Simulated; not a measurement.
# Calculated records

```cif
data_pbs
_symmetry_space_group_name_H-M 'P6_3/mmc'
_symmetry_Int_Tables_number 194
_cell_length_a 4.0683
_cell_length_b 4.0683
_cell_length_c 7.2689
_cell_angle_alpha 90.000
_cell_angle_beta 90.000
_cell_angle_gamma 120.000
_cell_volume 104.19
loop_
_atom_site_label
_atom_site_type_symbol
_atom_site_symmetry_multiplicity
_atom_site_Wyckoff_symbol
_atom_site_fract_x
_atom_site_fract_y
_atom_site_fract_z
_atom_site_occupancy
Pb1 Pb 2 a 0.00000 0.00000 0.00000 1
S1 S 2 c 0.33333 0.66667 0.25000 1
_calc_subject 'Lattice dynamics of PbS (model cell, started as NiAs type)'
_calc_method 'DFT PBEsol, scalar-relativistic, plane waves, PAW'
_calc_program 'unnamed code'
_calc_settings_of_one_run 'cutoff 420 eV, 12×12×6 k-mesh, 2×2×1 q-mesh, Methfessel-Paxton occupations, smearing width 0.15 eV'
_calc_cost '4 runs, 2.1 min in all on 4 threads of Intel Xeon 6975P-C (Granite Rapids), shared host (the runs of this entry)'
_calc_notes 'The structure was built from a prototype and need not be the compound’s stable phase. The program’s warnings: vibrations at or below zero. The q mesh is too sparse to interpolate, so only the solved wavevectors are given. With no gap, or one that is small against the smearing, the frequencies hang on the k mesh and the smearing, most of all near Kohn anomalies. A semilocal functional can close a gap that the real compound would have, so the metallic treatment may be an artefact of the level. Spin-orbit coupling is left out, which can matter for the heavy elements here. The starting cell was built on a prototype and not taken from a measurement, so the phase need not exist. These are harmonic frequencies at zero temperature: anharmonic shifts, linewidths and thermal expansion are left out.'
_calc_space_group_after_relaxation_within_0p01_a 'P6_3/mmc'
_calc_volume_per_atom '26.0 Å³'
_calc_electronic_character 'no gap on this mesh'
_calc_highest_optical_mode_at_the_zone_centre_no_lo_to_term '238 cm⁻¹'
_calc_lowest_optical_zone_centre_mode '-34.2 cm⁻¹'
_calc_lowest_mode_on_the_q_mesh_acoustic_modes_at_gamma_apart '-64.8 cm⁻¹'
_calc_imaginary_modes_on_the_2x2x1_q_mesh 'yes'
```

[Logs are printed without paths, hosts, clocks, repeated set-up lines and the standing remarks that a program may print on its own settings, such as how far it seeks lower states.]

[Hosts, paths, dates, database ids (printed as entryN), source tags and the programs' standing remarks are cut or masked in the printed files.]
